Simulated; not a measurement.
# Simulated STM of Cu(110)-(2x1)-Sb surface alloy, part 2 of 3

What would an STM show on Cu(110)-(2x1)-Sb surface alloy at several biases?

Plane-wave DFT, PBEsol, built-in PAW (the session's first sound run).

So far, work function, upper face (eV): step 2 (relaxing the slab) 4.52.

### Step 3. Band densities for the images

This step: plane-wave DFT, PBEsol, built-in PAW; Tersoff-Hamann images.

In the Tersoff-Hamann model the current follows the density of the states between the Fermi level and the bias, at the tip's place. That density is a faint tail, so the mesh is dense, empty bands are added and converged tightly, and narrow windows give the spectrum.

File input.yaml:

```yaml
crystal:
  lattice:
    - [3.61, 0.0, 0.0]
    - [0.0, 5.1053109602, 0.0]
    - [0.0, 0.0, 22.5173109602]
  atoms:
    - { symbol: Cu, position: [0.0, 0.0, 0.3774873481] }
    - { symbol: Cu, position: [0.0, 0.5, 0.3774873481] }
    - { symbol: Cu, position: [0.5, 0.25, 0.4341694156] }
    - { symbol: Cu, position: [0.5, 0.75, 0.4341694156] }
    - { symbol: Cu, position: [0.0, 0.0, 0.487923259] }
    - { symbol: Cu, position: [0.0, 0.5, 0.4895008556] }
    - { symbol: Cu, position: [0.5, 0.2504913216, 0.5453479311] }
    - { symbol: Cu, position: [0.5, 0.7495086784, 0.5453479311] }
    - { symbol: Cu, position: [0.0, 0.0, 0.5971836042] }
    - { symbol: Sb, position: [0.0, 0.5, 0.6172063726] }
kpoints:
  mp_grid: { grid: [16, 12, 1] }
hamiltonian:
  xc: pbesol
scf:
  occupations: { method: fermi_dirac, width: 0.05 }
  convergence: { dr2_threshold: 1.0e-09 }
  n_extra_bands: 22
efield:
  axis: 3
  dipole_correction: true
  ramp_position: 0.97
  ramp_width: 0.06
output:
  band_densities:
    - { e_range: [-0.1, 0] }
    - { e_range: [-0.5, 0] }
    - { e_range: [-1.0, 0] }
    - { e_range: [0, 0.1] }
    - { e_range: [0, 0.5] }
    - { e_range: [0, 1.0] }
    - { e_range: [-2.0, -1.8] }
    - { e_range: [-1.8, -1.6] }
    - { e_range: [-1.6, -1.4] }
    - { e_range: [-1.4, -1.2] }
    - { e_range: [-1.2, -1.0] }
    - { e_range: [-1.0, -0.8] }
    - { e_range: [-0.8, -0.6] }
    - { e_range: [-0.6, -0.4] }
    - { e_range: [-0.4, -0.2] }
    - { e_range: [-0.2, 0.0] }
    - { e_range: [0.0, 0.2] }
    - { e_range: [0.2, 0.4] }
    - { e_range: [0.4, 0.6] }
    - { e_range: [0.6, 0.8] }
    - { e_range: [0.8, 1.0] }
    - { e_range: [1.0, 1.2] }
    - { e_range: [1.2, 1.4] }
    - { e_range: [1.4, 1.6] }
    - { e_range: [1.6, 1.8] }
    - { e_range: [1.8, 2.0] }
  band_residual_tolerance: 0.0001
  dos: { projected: true, e_range: [-5, 4] }
  write_potential: true
  write_density: true
  volumetric_format: npy
```

Launch:

```console
> dft run input.yaml --threads 4 --pin off --max-ram 6144MiB --backend cpu --events-out ev --progress --plain --runs-dir out
```

Numbers of over 12 decimals in the logs are rounded to 6 here.

The program printed:

```text
[...]
Crystal: 10 atoms, lattice volume = 414.998 Å³
Basis set: ecut = 420 eV, 8079 PW (Γ)
Bands: 115, of which v1, the nominal top of the filled ones, is band 93 counted from 1 (92 counted from 0)
Symmetry: 4 space group operations
[...]
k-points: 63 of 192
[...]
SCF iter   1: F=—  HF=-65703.859245 eV  |F-HF|=—  |Δ(HF+E_count)|=         —  Δρ=1.05e-2  dr2=3.50e-1  ethr=1.77e-3  p=-0.007 e·Å  D=-2.85e-3 V/Å  ΔV_dip=0.06 eV  dr2_dipole=4.58e-3  V_vac-E_F(+/−)=4.43/4.37 eV  ⟨swp⟩=8.4  Hψ=32717  notcnv=0  defer=502
[...]
SCF iter  15: F=-65703.807643 eV  HF=-65703.807643 eV  |F-HF|=4.80e-10  |Δ(HF+E_count)|=   5.72e-9  Δρ=1.72e-7  dr2=1.40e-10  ethr=1.00e-12  p=0.007 e·Å  D=3.03e-3 V/Å  ΔV_dip=-0.07 eV  dr2_dipole=9.51e-12  V_vac-E_F(+/−)=4.54/4.61 eV  ⟨swp⟩=20.0  Hψ=35861  notcnv=0
SCF 1 converged in 15 iterations: F = -65703.807643 eV  dr2 = 1.40e-10
[...]
WARN: The output density's exchange-correlation potential varies sharply where the density is thin. Do not read a vacuum level from v_tot or v_xc, or from such a field of the output density. On a cell that repeats whose density bears no net charge and no dipole along the vacuum's axis use v_es (v_loc + v_h of the components); under efield.dipole_correction with no amplitude use v_es + v_field, which holds any externa [...]
SCF converged after 15 iterations
Free energy (F): -65703.807643 eV
[...]
Internal energy: -65703.776297 eV  (E = F + TS)
E sigma→0 (E₀):  -65703.791970 eV
Entropy (-TS):   -0.031346 eV (-3.135 meV/atom)
Fermi energy:    1.887654 eV
Dipole field:    D = 0.003032 V/Å  (p = 0.006953 e·Å, saw-weighted, corrected)
Work function:   Φ+ = 4.5419 eV   Φ− = 4.6102 eV
[...]
--- Band table (eV; the first three rows and the last of 63) ---
  k-point 0: bands = [... 89 lower, 0.6734, 0.9825, 1.2413, 1.9478, 2.2611, 3.0067, 3.3241, 3.6249, ... 18 higher]
  k-point 1: bands = [... 89 lower, 0.5613, 1.1652, 1.2919, 1.5664, 2.6518, 3.0764, 3.3195, 3.6666, ... 18 higher]
  k-point 2: bands = [... 89 lower, 0.4623, 0.9094, 1.2938, 1.7324, 2.7338, 3.2683, 3.7334, 3.9656, ... 18 higher]
  k-point 62: bands = [... 89 lower, 0.6205, 0.9129, 1.3163, 1.3558, 1.8089, 1.8356, 2.9567, 3.2742, ... 18 higher]
--- Band densities, each state counted as filled ---
  window                                       electrons  max residual (eV)  cut levels
  e_range: [-0.1, 0]                            0.468750             3.7e-6           0
  e_range: [-0.5, 0]                            2.156250             3.7e-6           0
  e_range: [-1, 0]                              4.427083             3.7e-6           0
  e_range: [0, 0.1]                             0.250000             1.4e-5           0
  e_range: [0, 0.5]                             1.572917             2.4e-5           0
  e_range: [0, 1]                               2.885417             2.4e-5           0
  e_range: [-2, -1.8]                           6.645833             7.8e-7           0
  e_range: [-1.8, -1.6]                         7.281250             9.9e-7           0
  e_range: [-1.6, -1.4]                         7.802083             8.3e-7           0
  e_range: [-1.4, -1.2]                         1.958333             1.2e-6           0
  e_range: [-1.2, -1]                           0.885417             7.9e-7           0
  e_range: [-1, -0.8]                           0.770833             8.1e-7           0
  e_range: [-0.8, -0.6]                         0.958333             1.2e-6           0
  e_range: [-0.6, -0.4]                         1.104167             1.3e-6           0
  e_range: [-0.4, -0.2]                         0.583333             1.1e-6           0
  e_range: [-0.2, 0]                            1.010417             3.7e-6           0
  e_range: [0, 0.2]                             0.687500             2.2e-5           0
  e_range: [0.2, 0.4]                           0.552083             2.4e-5           0
  e_range: [0.4, 0.6]                           0.729167             2.2e-5           0
  e_range: [0.6, 0.8]                           0.416667             1.7e-5           0
  e_range: [0.8, 1]                             0.500000             1.4e-5           0
  e_range: [1, 1.2]                             0.437500             1.0e-5           0
  e_range: [1.2, 1.4]                           0.687500             1.8e-5           0
  e_range: [1.4, 1.6]                           0.906250             1.9e-5           0
  e_range: [1.6, 1.8]                           0.656250             1.8e-5           0
  e_range: [1.8, 2]                             0.677083             2.1e-5           0
```

It took 1.9 min on 4 threads of AMD EPYC 7B13 (Zen 3), shared host; peak memory 3.3 GiB; 7.5 min of CPU time.

Numbers from this step:

```
energy at zero smearing        : -65703.7920 eV
work function, upper face      : 4.542 eV
work function, lower face      : 4.610 eV
dipole along the normal        : 0.006953 e·Å
decay constant at -0.1 V       : 1.185 Å⁻¹
decay constant at -0.5 V       : 1.191 Å⁻¹
decay constant at -1 V         : 1.209 Å⁻¹
decay constant at +0.1 V       : 1.135 Å⁻¹
decay constant at +0.5 V       : 1.156 Å⁻¹
decay constant at +1 V         : 1.149 Å⁻¹
step between the vacuum levels : -0.06827 eV
```

Tip height over the top atom over a1 and a2. Constant current at the density 1.026e-06 e/Å^3, sample bias +0.5 V.

Ten even steps from '_' (4.74 Å) to '@' (5.17 Å):
```
................____________________..............
----::::::::::::....................::::::::::::--
==========--------------::::--------------========
++++++++++++++++====================++++++++++++++
##########********************************########
%%%%%%%%%%%%############################%%%%%%%%%%
@@@@@@@@@@%%%%%%%%%%%%%%%%%%%%%%%%%%%%%%%%@@@@@@@@
@@@@@@@@@@@@@@@@@@%%%%%%%%%%%%%%%%@@@@@@@@@@@@@@@@
@@@@@@@@@@@@@@@@@@@@%%%%%%%%%%%%@@@@@@@@@@@@@@@@@@
@@@@@@@@@@@@@@@@@@%%%%%%%%%%%%%%%%@@@@@@@@@@@@@@@@
@@@@@@@@@@%%%%%%%%%%%%%%%%%%%%%%%%%%%%%%%%@@@@@@@@
%%%%%%%%%%%%############################%%%%%%%%%%
##########********************************########
++++++++++++++++====================++++++++++++++
==========--------------::::--------------========
----::::::::::::....................::::::::::::--
................____________________..............
............____________________________..........
```
Columns: a1 from 0 to 0.96; rows upwards: a2 from 0 to 0.944.

Tip height over the top atom over a1 and a2. Constant current at the density 3.241e-05 e/Å^3, sample bias -0.1 V.

Values in Å, 12 rows by 16 columns, each cell a mean:
```
2.52 2.52 2.50 2.48 2.45 2.42 2.39 2.37 2.37 2.38 2.40 2.43 2.46 2.49 2.51 2.52
2.74 2.74 2.71 2.68 2.65 2.60 2.57 2.54 2.53 2.55 2.58 2.62 2.66 2.70 2.72 2.74
3.02 3.01 2.99 2.96 2.92 2.87 2.83 2.80 2.79 2.81 2.84 2.89 2.93 2.97 3.00 3.02
3.19 3.18 3.16 3.13 3.09 3.04 3.00 2.97 2.97 2.98 3.02 3.06 3.10 3.14 3.17 3.18
3.31 3.30 3.28 3.25 3.22 3.17 3.14 3.11 3.10 3.12 3.15 3.19 3.23 3.26 3.29 3.31
3.35 3.34 3.32 3.29 3.26 3.22 3.18 3.15 3.15 3.16 3.19 3.23 3.27 3.30 3.33 3.35
3.33 3.32 3.30 3.27 3.23 3.19 3.15 3.13 3.12 3.13 3.17 3.21 3.25 3.28 3.31 3.32
3.25 3.24 3.22 3.19 3.15 3.11 3.07 3.04 3.03 3.05 3.08 3.12 3.16 3.20 3.23 3.24
3.07 3.06 3.04 3.01 2.97 2.92 2.88 2.85 2.84 2.86 2.89 2.94 2.98 3.02 3.05 3.06
2.86 2.85 2.83 2.80 2.76 2.71 2.67 2.64 2.64 2.65 2.69 2.73 2.77 2.81 2.84 2.86
2.57 2.57 2.55 2.52 2.49 2.46 2.43 2.40 2.40 2.41 2.43 2.47 2.50 2.53 2.56 2.57
2.44 2.43 2.42 2.40 2.38 2.35 2.33 2.31 2.31 2.32 2.34 2.36 2.39 2.41 2.43 2.43
```
Columns: a1 from 0 to 0.96; rows upwards: a2 from 0 to 0.944.

Tip height over the top atom over a1 and a2. Constant current at the density 1.313e-04 e/Å^3, sample bias -0.5 V.

Ten even steps from '_' (2.39 Å) to '@' (3.33 Å):
```
--------::::::......____________......::::::------
======--------::::................::::--------====
++++++++======------::::::::::::------======++++++
**********++++++======--------======++++++********
############******++++++====++++++******##########
%%%%%%%%%%%%####********++++********####%%%%%%%%%%
@@@@@@@@%%%%%%%%######********######%%%%%%%%@@@@@@
@@@@@@@@@@@@%%%%%%################%%%%%%@@@@@@@@@@
@@@@@@@@@@@@%%%%%%################%%%%%%@@@@@@@@@@
@@@@@@@@@@@@%%%%%%################%%%%%%@@@@@@@@@@
@@@@@@@@%%%%%%%%######********######%%%%%%%%@@@@@@
%%%%%%%%%%%%####********++++********####%%%%%%%%%%
############******++++++====++++++******##########
**********++++++======--------======++++++********
++++++++======------::::::::::::------======++++++
======--------::::................::::--------====
--------::::::......____________......::::::------
----::::::::......________________......::::::::--
```
Columns: a1 from 0 to 0.96; rows upwards: a2 from 0 to 0.944.

Tip height over the top atom over a1 and a2. Constant current at the density 2.247e-04 e/Å^3, sample bias -1 V.

Ten even steps from '_' (2.45 Å) to '@' (3.32 Å):
```
--------::::::......____________......::::::------
======------::::::......____......::::::------====
++++++========----::::::::::::::::----========++++
**********++++======------------======++++********
##########******++++++========++++++******########
%%%%%%%%%%######******++++++++******######%%%%%%%%
@@@@@@@@%%%%%%######************######%%%%%%@@@@@@
@@@@@@@@@@@@%%%%%%######****######%%%%%%@@@@@@@@@@
@@@@@@@@@@@@%%%%%%################%%%%%%@@@@@@@@@@
@@@@@@@@@@@@%%%%%%######****######%%%%%%@@@@@@@@@@
@@@@@@@@%%%%%%######************######%%%%%%@@@@@@
%%%%%%%%%%######******++++++++******######%%%%%%%%
##########******++++++========++++++******########
**********++++======------------======++++********
++++++========----::::::::::::::::----========++++
======------::::::......____......::::::------====
--------::::::......____________......::::::------
------::::::......________________......::::::----
```
Columns: a1 from 0 to 0.96; rows upwards: a2 from 0 to 0.944.

Density over a1 and a2. Constant height 5 Å over the top atom, sample bias +1 V.

Ten even steps from '_' (1.03 × 1e-6 e/Å³) to '@' (2.44 × 1e-6 e/Å³):
```
..........________________________________........
::::::..............____________..............::::
--------::::::::::::............::::::::::::------
============----------::::::::----------==========
******++++++++++====================++++++++++****
##########********++++++++++++++++********########
%%%%%%%%%%%%########************########%%%%%%%%%%
@@@@@@@@@@%%%%%%%%################%%%%%%%%@@@@@@@@
@@@@@@@@@@@@%%%%%%################%%%%%%@@@@@@@@@@
@@@@@@@@@@%%%%%%%%################%%%%%%%%@@@@@@@@
%%%%%%%%%%%%########************########%%%%%%%%%%
##########********++++++++++++++++********########
******++++++++++====================++++++++++****
============----------::::::::----------==========
--------::::::::::::............::::::::::::------
::::::..............____________..............::::
..........________________________________........
......________________________________________....
```
Columns: a1 from 0 to 0.96; rows upwards: a2 from 0 to 0.944.

Local density of states 4 A over the top atom against energy, zero at the Fermi level; values in e/(Å³ eV):

```tsv
energy (eV)	mean over the cell	over Sb (atom 10)	over Cu (atom 9)
-1.90	2.8e-6	5.3e-6	2.3e-6
-1.70	9.3e-6	1.9e-5	4.4e-6
-1.50	7.8e-6	1.4e-5	5.0e-6
-1.30	6.2e-6	9.1e-6	6.0e-6
-1.10	3.9e-6	7.2e-6	3.3e-6
-0.90	6.2e-6	6.2e-6	8.4e-6
-0.70	1.7e-5	3.0e-5	1.1e-5
-0.50	2.7e-5	5.4e-5	1.4e-5
-0.30	1.3e-5	2.4e-5	8.5e-6
-0.10	3.8e-5	7.0e-5	2.1e-5
-0.05	3.1e-5	6.3e-5	1.0e-5
0.05	2.4e-5	3.8e-5	1.6e-5
0.10	2.6e-5	4.5e-5	1.4e-5
0.30	1.7e-5	2.8e-5	1.1e-5
0.50	1.9e-5	3.3e-5	1.3e-5
0.70	1.1e-5	2.5e-5	6.3e-6
0.90	1.1e-5	1.1e-5	1.2e-5
1.10	8.2e-6	9.6e-6	7.2e-6
1.30	2.6e-5	3.9e-5	2.6e-5
1.50	4.7e-5	5.5e-5	5.1e-5
1.70	5.8e-5	7.6e-5	5.0e-5
1.90	9.8e-5	1.6e-4	6.4e-5
```

States from 0 to 0.5 eV. Planar mean of the window's density against height over the top atom:

```tsv
height over the top atom (Å)	planar mean of the window's density (e/Å³)
1.50	0.00248
1.75	0.00154
2.00	9.3e-4
2.25	5.4e-4
2.50	3.2e-4
2.75	1.8e-4
3.00	1.0e-4
3.25	5.9e-5
3.50	3.4e-5
3.75	1.9e-5
4.00	1.1e-5
4.25	6.0e-6
4.50	3.3e-6
4.75	1.8e-6
5.00	1.0e-6
5.25	5.7e-7
5.50	3.1e-7
5.75	1.7e-7
6.00	9.6e-8
6.25	5.3e-8
6.50	2.9e-8
6.75	1.6e-8
7.00	8.7e-9
```

Projected DOS per atom over height of the atomic layer and energy from the Fermi level. Layers: Cu2 Cu2 Cu2 Cu2 Cu Sb from below.

Ten even steps from '0' (0.1 states/eV) to '9' (7.4 states/eV), each cell a mean:
```
000000
000000
000000
000000
000000
000000
000000
000000
000000
000000
000001
000001
100000
953210
645460
433360
454440
243441
132430
023320
012210
001100
```
Columns: height of the atomic layer (Å) from 8.5 to 13.9 (not evenly spaced); rows upwards: energy from the Fermi level (eV) from -4.97 to 3.92.

Band density in the cb plane at fractional x = 0.000, with atoms of Cu and Sb within 0.2 Å of it.

Ten steps, logarithmic in the rise over the least value, from '0' (0.00 × 1e-2 Å⁻³) to '9' (8.22 × 1e-2 Å⁻³), each cell a mean:
```
00001236752113775112487421100000000000000000
00001223331111332112354321100000000000000000
00001222221111111112233222110000000000000000
00011222221111111111233333211000000000000000
00012232321112221112333334321000000000000000
00012344641123564223433334431100000000000000
00012458973135897323434434432100000000000000
00012446852124786323433434432100000000000000
00012333321122342112343334321000000000000000
00011222221111111112333333321000000000000000
00011222221111111111233322210000000000000000
00001222321111221112343221100000000000000000
00001224541112563112466321100000000000000000
00001237862114896212599421100000000000000000
```
Columns run along c (16.0 Å, from fractional 0.25 to 0.96 of the cell), rows up along b (5.1 Å). Atoms in or near the plane, at fractional coordinates: Cu at (0.38, 0.00), Cu at (0.38, 0.50), Cu at (0.49, 0.00), Cu at (0.49, 0.50), Cu at (0.60, 0.00), Sb at (0.62, 0.50).

Band density in the cb plane at fractional x = 0.000, with atoms of Cu and Sb within 0.2 Å of it.

Ten steps, logarithmic in the rise over the least value, from '0' (0.00 Å⁻³) to '9' (0.41 Å⁻³), each cell a mean:
```
00012336752124785212488421100000000000000000
00011233421112343112354221100000000000000000
00011222221111111111232222110000000000000000
00011222221111111111233333210000000000000000
00011223321112222112333334321000000000000000
00012335641123564223432334421000000000000000
00012348972135897323434434431000000000000000
00012346852124785223433434431000000000000000
00012233421122342112332234321000000000000000
00011222221111111112233333211000000000000000
00011222221111111111223332210000000000000000
00011223321111222112233222100000000000000000
00011234641113564212466321100000000000000000
00012347962125896212599522100000000000000000
```
Columns run along c (16.0 Å, from fractional 0.25 to 0.96 of the cell), rows up along b (5.1 Å). Atoms in or near the plane, at fractional coordinates: Cu at (0.38, 0.00), Cu at (0.38, 0.50), Cu at (0.49, 0.00), Cu at (0.49, 0.50), Cu at (0.60, 0.00), Sb at (0.62, 0.50).

(Part 2 of 3 ends here.)

[Logs are printed without paths, hosts, clocks, repeated set-up lines and the standing remarks that a program may print on its own settings, such as how far it seeks lower states.]

[Hosts, paths, dates, database ids (printed as entryN), source tags and the programs' standing remarks are cut or masked in the printed files.]
